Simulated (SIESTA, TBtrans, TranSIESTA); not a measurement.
# 1 layer of Al in Au(111), on the host's in-plane sites: electron transport, first of a series, part 2 of 2

How does the conductance change along a series of junctions, the first being 1 layer of Al in Au(111), on the host's in-plane sites? The current runs along the third cell vector; the first and last atoms are layers of the leads.

SIESTA 5.4.2, TranSIESTA 5.4.2 and TBtrans 5.4.2; PBE, numerical atomic orbitals (DZP), PseudoDojo norm-conserving files converted to PSML; Green functions with half-infinite leads (the session's first sound run).

So far, transmission at the Fermi level: step 4 (T(E) at 0 V, 15 atoms, case layers 1) 0.709; step 6 (2 layers of Al in Au(111), on the host's in-plane sites, case …) 0.705; step 8 (3 layers of Al in Au(111), on the host's in-plane sites, case …) 0.722.

## 9. Self-consistent junction, 0 V, 18 atoms, case layers 4

This step: PBE, numerical atomic orbitals (DZP), PseudoDojo norm-conserving files converted to PSML; open system by non-equilibrium Green functions (TranSIESTA 5.4.2).

System of this step: 4 layers of Al in Au(111), on the host's in-plane sites. The cell holds 18 atoms: 14 Au and 4 Al. Its edges and angles: a = 2.949 Å, b = 2.949 Å, c = 42.463 Å, α = 90.0°, β = 90.0°, γ = 60.0°. Regions: left electrode layer, 3 atoms (3 Au); scattering region, 12 atoms (8 Au and 4 Al); right electrode layer, 3 atoms (3 Au). The structure's axis is c.

Changed here: layers 4.

DEV.fdf

```
SystemLabel DEV
NumberOfAtoms 18
NumberOfSpecies 2
%block ChemicalSpeciesLabel
  1 79 Au
  2 13 Al
%endblock ChemicalSpeciesLabel
LatticeConstant 1.0 Ang
%block LatticeVectors
  2.948635 0.000000 0.000000
  1.474318 2.553593 0.000000
  0.000000 0.000000 42.463031
%endblock LatticeVectors
AtomicCoordinatesFormat Ang
%block AtomicCoordinatesAndAtomicSpecies
  0.000000 0.000000 1.203775 1
  1.474318 0.851198 3.611326 1
  2.948635 1.702395 6.018877 1
  0.000000 0.000000 8.426427 1
  1.474318 0.851198 10.833978 1
  2.948635 1.702395 13.241528 1
  0.000000 0.000000 15.539969 2
  1.474318 0.851198 17.729300 2
  2.948635 1.702395 19.918630 2
  0.000000 0.000000 22.107961 2
  1.474318 0.851198 24.406402 1
  2.948635 1.702395 26.813952 1
  0.000000 0.000000 29.221503 1
  1.474318 0.851198 31.629054 1
  2.948635 1.702395 34.036604 1
  0.000000 0.000000 36.444155 1
  1.474318 0.851198 38.851705 1
  2.948635 1.702395 41.259256 1
%endblock AtomicCoordinatesAndAtomicSpecies
XC.Functional GGA
XC.Authors PBE
PAO.BasisSize DZP
PAO.EnergyShift 0.01 Ry
PAO.SplitNorm 0.15
Mesh.Cutoff 300 Ry
ElectronicTemperature 300 K
Spin non-polarized
MaxSCFIterations 200
SCF.MustConverge true
SCF.DM.Tolerance 0.002
SCF.H.Tolerance 0.03 eV
TS.SCF.DM.Tolerance 0.0001
TS.SCF.H.Tolerance 2.205e-04 Ry
SCF.Mixer.Method Pulay
SCF.Mixer.Weight 0.05
SCF.Mixer.History 10
WriteMullikenPop 1
%block kgrid.MonkhorstPack
  10 0 0 0.0
  0 10 0 0.0
  0 0 2 0.0
%endblock kgrid.MonkhorstPack
%block TS.Elecs
  Left
  Right
%endblock TS.Elecs
%block TS.Elec.Left
  HS ELEC.TSHS
  DM-init bulk
  chemical-potential Left
  semi-inf-direction -A3
  electrode-position 1
  bulk true
  Eta 0.0001 eV
  Out-of-core true
  tbt.Out-of-core false
%endblock TS.Elec.Left
%block TS.Elec.Right
  HS ELEC.TSHS
  DM-init bulk
  chemical-potential Right
  semi-inf-direction +A3
  electrode-position end -1
  bulk true
  Eta 0.0001 eV
  Out-of-core true
  tbt.Out-of-core false
%endblock TS.Elec.Right
%block TS.ChemPots
  Left
  Right
%endblock TS.ChemPots
%block TS.ChemPot.Left
  mu V/2
  contour.eq
    begin
      C-Left
      T-Left
    end
%endblock TS.ChemPot.Left
%block TS.Contour.C-Left
  part circle
  from -130.0 eV + V/2 to -10 kT + V/2
  points 40
  method g-legendre
%endblock TS.Contour.C-Left
%block TS.Contour.T-Left
  part tail
  from prev to inf
  points 10
  method g-fermi
%endblock TS.Contour.T-Left
%block TS.ChemPot.Right
  mu -V/2
  contour.eq
    begin
      C-Right
      T-Right
    end
%endblock TS.ChemPot.Right
%block TS.Contour.C-Right
  part circle
  from -130.0 eV - V/2 to -10 kT - V/2
  points 40
  method g-legendre
%endblock TS.Contour.C-Right
%block TS.Contour.T-Right
  part tail
  from prev to inf
  points 10
  method g-fermi
%endblock TS.Contour.T-Right
TS.Elecs.Neglect.Principal true
TS.Contours.Eq.Pole 2.5 eV
%block TS.Contours.nEq
  neq
%endblock TS.Contours.nEq
%block TS.Contour.nEq.neq
  part line
  from -|V|/2 - 5 kT to |V|/2 + 5 kT
  delta 0.02 eV
  method mid-rule
%endblock TS.Contour.nEq.neq
Diag.ParallelOverK true
SaveElectrostaticPotential true
DM.UseSaveDM true
SolutionMethod transiesta
TS.Voltage 0 eV
TS.SCF.dQ.Converge false
TS.Contours.nEq.Eta 0.005 eV
```

Started as:

```bash
$ OMP_NUM_THREADS=1 mpirun -n 4 siesta DEV.fdf > s3.scf0.out
```

Run time: 3.2 min. Hardware: 4 MPI ranks of Arm Neoverse V1, shared host; peak memory 1 GiB.

The open region is not held to a fixed charge; it ends 0.0032 electron over neutrality, which is small.

## 10. T(E) at 0 V, 18 atoms, case layers 4

This step: PBE, numerical atomic orbitals (DZP), PseudoDojo norm-conserving files converted to PSML; open system by non-equilibrium Green functions (TBtrans 5.4.2).

TBT.fdf

```
TS.Voltage 0 eV
%block TBT.k
  18 0 0 0.0
  0 18 0 0.0
  0 0 1 0.0
%endblock TBT.k
%block TBT.Contour.line
  from -1.02 eV to 1.02 eV
  delta 0.04 eV
  method mid-rule
%endblock TBT.Contour.line
TBT.T.Bulk true
TBT.DOS.Gf true
TBT.T.Eig 0
TBT.Elecs.Eta 0.0001 eV
%include DEV.fdf
```

Started as:

```bash
$ OMP_NUM_THREADS=1 mpirun -n 4 tbtrans TBT.fdf > s3.tbt0.out
```

The job ended after 58 s (4 MPI ranks; peak memory 0.19 GiB).

One spin. The transmission by energy, zero at the Fermi level:

```
energy (eV)  transmission
     -1.000         0.563
     -0.960         0.566
     -0.880         0.578
     -0.840         0.585
     -0.800         0.587
     -0.720         0.590
     -0.680         0.592
     -0.640         0.595
     -0.560         0.603
     -0.520         0.607
     -0.440         0.626
     -0.400         0.631
     -0.360         0.641
     -0.280         0.709
     -0.240         0.713
     -0.200         0.712
     -0.120         0.699
     -0.080         0.695
     -0.040         0.691
      0.000         0.687
      0.040         0.683
      0.080         0.679
      0.120         0.673
      0.200         0.661
      0.240         0.659
      0.280         0.659
      0.360         0.665
      0.400         0.667
      0.440         0.666
      0.520         0.664
      0.560         0.665
      0.640         0.699
      0.680         0.695
      0.720         0.660
      0.800         0.689
      0.840         0.701
      0.880         0.715
      0.960         0.719
      1.000         0.721
```

The conductance is 0.687 G0, 3.1 % under that of the case layers 1. By hand: Mott's formula S = −(π²k²T/3e) d ln T/dE has the factor 7.33 µV/K × eV at 300 K; T(−0.05 eV) = 0.6919 and T(+0.05 eV) = 0.6821 give a slope of -0.143 per eV and S ≈ 1.04 µV/K, against 1.11 from the full integral. Per area that is a resistance of 0.00141 Ω µm², or 0.208 fΩ m² once the contact resistance of the lead's 0.8054 channels (thermal mean) is taken off.

## 11. Self-consistent junction, 0 V, 18 atoms, case layers 5

This step: PBE, numerical atomic orbitals (DZP), PseudoDojo norm-conserving files converted to PSML; open system by non-equilibrium Green functions (TranSIESTA 5.4.2).

System of this step: 5 layers of Al in Au(111), on the host's in-plane sites. The cell holds 18 atoms: 13 Au and 5 Al. Cell: a = 2.949 Å, b = 2.949 Å, c = 42.245 Å, α = 90.0°, β = 90.0°, γ = 60.0°. Regions: left electrode layer, 3 atoms (3 Au); scattering region, 12 atoms (7 Au and 5 Al); right electrode layer, 3 atoms (3 Au). The structure's axis is c.

Changed here: layers 5.

DEV.fdf, as its differences from that of step 9:

```diff
@@ -11,3 +11,3 @@
   1.474318 2.553593 0.000000
-  0.000000 0.000000 42.463031
+  0.000000 0.000000 42.244811
 %endblock LatticeVectors
@@ -25,10 +25,10 @@
   0.000000 0.000000 22.107961 2
-  1.474318 0.851198 24.406402 1
-  2.948635 1.702395 26.813952 1
-  0.000000 0.000000 29.221503 1
-  1.474318 0.851198 31.629054 1
-  2.948635 1.702395 34.036604 1
-  0.000000 0.000000 36.444155 1
-  1.474318 0.851198 38.851705 1
-  2.948635 1.702395 41.259256 1
+  1.474318 0.851198 24.297292 2
+  2.948635 1.702395 26.595732 1
+  0.000000 0.000000 29.003283 1
+  1.474318 0.851198 31.410834 1
+  2.948635 1.702395 33.818384 1
+  0.000000 0.000000 36.225935 1
+  1.474318 0.851198 38.633485 1
+  2.948635 1.702395 41.041036 1
 %endblock AtomicCoordinatesAndAtomicSpecies
```

Started as:

```bash
$ OMP_NUM_THREADS=1 mpirun -n 4 siesta DEV.fdf > s4.scf0.out
```

Run time: 3.4 min. Hardware: 4 MPI ranks; peak memory 1.1 GiB.

The open region is not held to a fixed charge; it ends 0.0033 electron over neutrality, which is small.

## 12. Transmission at zero bias, 18 atoms, case layers 5

This step: PBE, numerical atomic orbitals (DZP), PseudoDojo norm-conserving files converted to PSML; open system by non-equilibrium Green functions (TBtrans 5.4.2).

TBT.fdf is that of step 10.

Started as:

```bash
$ OMP_NUM_THREADS=1 mpirun -n 4 tbtrans TBT.fdf > s4.tbt0.out
```

Wall time 59 s (4 MPI ranks); peak memory 0.2 GiB.

One spin. The transmission by energy, zero at the Fermi level:

```
energy (eV)  transmission
     -1.000         0.563
     -0.920         0.577
     -0.800         0.587
     -0.720         0.595
     -0.600         0.602
     -0.520         0.607
     -0.440         0.615
     -0.320         0.630
     -0.240         0.673
     -0.160         0.679
     -0.040         0.671
      0.000         0.668
      0.040         0.661
      0.160         0.636
      0.240         0.633
      0.320         0.634
      0.440         0.650
      0.520         0.675
      0.600         0.676
      0.720         0.692
      0.800         0.684
      0.920         0.693
      1.000         0.700
```

The conductance is 0.665 G0, 6.2 % under that of the case layers 1. Per area that is a resistance of 0.00146 Ω µm², or 0.255 fΩ m² once the contact resistance of the lead's 0.8054 channels (thermal mean) is taken off.

## 13. The junction at zero bias, 18 atoms, case layers 6

This step: PBE, numerical atomic orbitals (DZP), PseudoDojo norm-conserving files converted to PSML; open system by non-equilibrium Green functions (TranSIESTA 5.4.2).

System of this step: 6 layers of Al in Au(111), on the host's in-plane sites. The cell holds 18 atoms: 12 Au and 6 Al. Its edges and angles: a = 2.949 Å, b = 2.949 Å, c = 42.027 Å, α = 90.0°, β = 90.0°, γ = 60.0°. Regions: left electrode layer, 3 atoms (3 Au); scattering region, 12 atoms (6 Au and 6 Al); right electrode layer, 3 atoms (3 Au). The structure's axis is c.

Changed here: layers 6.

DEV.fdf, as its differences from that of step 11:

```diff
@@ -11,3 +11,3 @@
   1.474318 2.553593 0.000000
-  0.000000 0.000000 42.244811
+  0.000000 0.000000 42.026591
 %endblock LatticeVectors
@@ -26,9 +26,9 @@
   1.474318 0.851198 24.297292 2
-  2.948635 1.702395 26.595732 1
-  0.000000 0.000000 29.003283 1
-  1.474318 0.851198 31.410834 1
-  2.948635 1.702395 33.818384 1
-  0.000000 0.000000 36.225935 1
-  1.474318 0.851198 38.633485 1
-  2.948635 1.702395 41.041036 1
+  2.948635 1.702395 26.486622 2
+  0.000000 0.000000 28.785063 1
+  1.474318 0.851198 31.192614 1
+  2.948635 1.702395 33.600164 1
+  0.000000 0.000000 36.007715 1
+  1.474318 0.851198 38.415265 1
+  2.948635 1.702395 40.822816 1
 %endblock AtomicCoordinatesAndAtomicSpecies
```

Started as:

```bash
$ OMP_NUM_THREADS=1 mpirun -n 4 siesta DEV.fdf > s5.scf0.out
```

Elapsed: 3.4 min, on 4 MPI ranks; peak memory 1.1 GiB.

The open region is not held to a fixed charge; it ends 0.0018 electron over neutrality, which is small.

## 14. Transmission at zero bias, 18 atoms, case layers 6

This step: PBE, numerical atomic orbitals (DZP), PseudoDojo norm-conserving files converted to PSML; open system by non-equilibrium Green functions (TBtrans 5.4.2).

TBT.fdf is that of step 12.

Started as:

```bash
$ OMP_NUM_THREADS=1 mpirun -n 4 tbtrans TBT.fdf > s5.tbt0.out
```

The job ended after 59 s (4 MPI ranks; peak memory 0.21 GiB).

One spin. Transmission against energy, zero at the Fermi level:

energy (eV), transmission and a bar from the least value:
```
   -1.000      0.567 #
   -0.920      0.574 ###
   -0.880      0.578 ###
   -0.800      0.585 #####
   -0.720      0.592 ######
   -0.640      0.596 ######
   -0.600      0.593 ######
   -0.520      0.573 ##
   -0.440      0.559 
   -0.360      0.569 ##
   -0.320      0.609 #########
   -0.240      0.641 ##############
   -0.160      0.645 ###############
   -0.120      0.655 #################
   -0.080      0.659 ##################
   -0.040      0.656 #################
    0.000      0.652 ################
    0.040      0.647 ################
    0.120      0.646 ###############
    0.160      0.641 ##############
    0.240      0.602 ########
    0.320      0.602 ########
    0.360      0.606 ########
    0.440      0.622 ###########
    0.520      0.618 ##########
    0.600      0.641 ##############
    0.640      0.656 #################
    0.720      0.654 #################
    0.800      0.709 ###########################
    0.880      0.729 ##############################
    0.920      0.726 #############################
    1.000      0.691 #######################
```

The conductance is 0.651 G0, 8.1 % under that of the case layers 1. Per area that is a resistance of 0.00149 Ω µm², or 0.285 fΩ m² once the contact resistance of the lead's 0.8054 channels (thermal mean) is taken off.

## 15. Comparing the runs

Results by setting:

```
    case  conductance (G₀)
layers 1            0.7086
layers 2            0.7046
layers 3            0.7217
layers 4            0.6869
layers 5            0.6648
layers 6            0.6515
```

The runs together. Table of transmission by energy, zero at the Fermi level:

```
energy (eV)  layers 1  layers 2  layers 3  layers 4  layers 5  layers 6
     -1.000     0.594     0.562     0.547     0.563     0.563     0.567
     -0.920     0.594     0.564     0.554     0.570     0.577     0.574
     -0.800     0.594     0.569     0.566     0.587     0.587     0.585
     -0.680     0.589     0.573     0.576     0.592     0.599     0.595
     -0.600     0.580     0.579     0.584     0.599     0.602     0.593
     -0.520     0.584     0.585     0.587     0.607     0.607     0.573
     -0.400     0.592     0.601     0.601     0.631     0.618     0.558
     -0.280     0.700     0.693     0.676     0.709     0.668     0.641
     -0.200     0.708     0.705     0.698     0.712     0.677     0.640
     -0.120     0.710     0.706     0.713     0.699     0.665     0.655
     -0.080     0.710     0.705     0.716     0.695     0.671     0.659
      0.000     0.709     0.705     0.722     0.687     0.668     0.652
      0.120     0.706     0.703     0.729     0.673     0.638     0.646
      0.200     0.704     0.700     0.733     0.661     0.634     0.615
      0.280     0.701     0.696     0.734     0.659     0.632     0.600
      0.400     0.692     0.691     0.731     0.667     0.644     0.612
      0.520     0.689     0.687     0.730     0.664     0.675     0.618
      0.600     0.716     0.720     0.746     0.678     0.676     0.641
      0.680     0.723     0.716     0.755     0.695     0.681     0.655
      0.800     0.742     0.722     0.750     0.689     0.684     0.709
      0.920     0.740     0.717     0.741     0.717     0.693     0.726
      1.000     0.737     0.711     0.722     0.721     0.700     0.691
```

## 16. Trend over the series

This step: conductance over a series of junctions (SIESTA post-processed).

The members are gathered to read the trend.

Table of conductance by layers:

```
layers  conductance (G0 = 2e²/h, a cell)
  1.00                             0.709
  2.00                             0.705
  3.00                             0.722
  4.00                             0.687
  5.00                             0.665
  6.00                             0.651
```

## 17. Results

| Quantity | Value |
| --- | --- |
| conductance, layers 1 | 0.709 G₀ |
| conductance, layers 6 | 0.651 G₀ |

**Reading.** The conductance goes from 0.709 to 0.651 G0 as the number of layers goes from 1 to 6; it stays within 3 % a step up to 3 and falls from there. In the case layers 1 the junction passes 88 % of what the lead's channels allow, close to ballistic. The geometry stands as built, unrelaxed; at zero bias the first case bears forces up to 0.64 eV/Å on atoms away from the electrode layers. The transverse mesh and the energy step were not refined, so the conductance is not shown to be converged. TranSIESTA warns that the electrodes have fewer than the 20 k-points along the current that it recommends. The film keeps the host's in-plane lattice and layer stacking, a strained phase that need not be stable. Spin-orbit coupling is left out. Of the session's 19 records, 5 are not shown: repeated electrode runs and relaxations, cycles of the same form as earlier ones, some side tests of settings, or summaries that rest on unsound runs.

[Logs are printed without paths, hosts, clocks, repeated set-up lines and the standing remarks that a program may print on its own settings, such as how far it seeks lower states.]

[Hosts, paths, dates, database ids (printed as entryN), source tags and the programs' standing remarks are cut or masked in the printed files.]
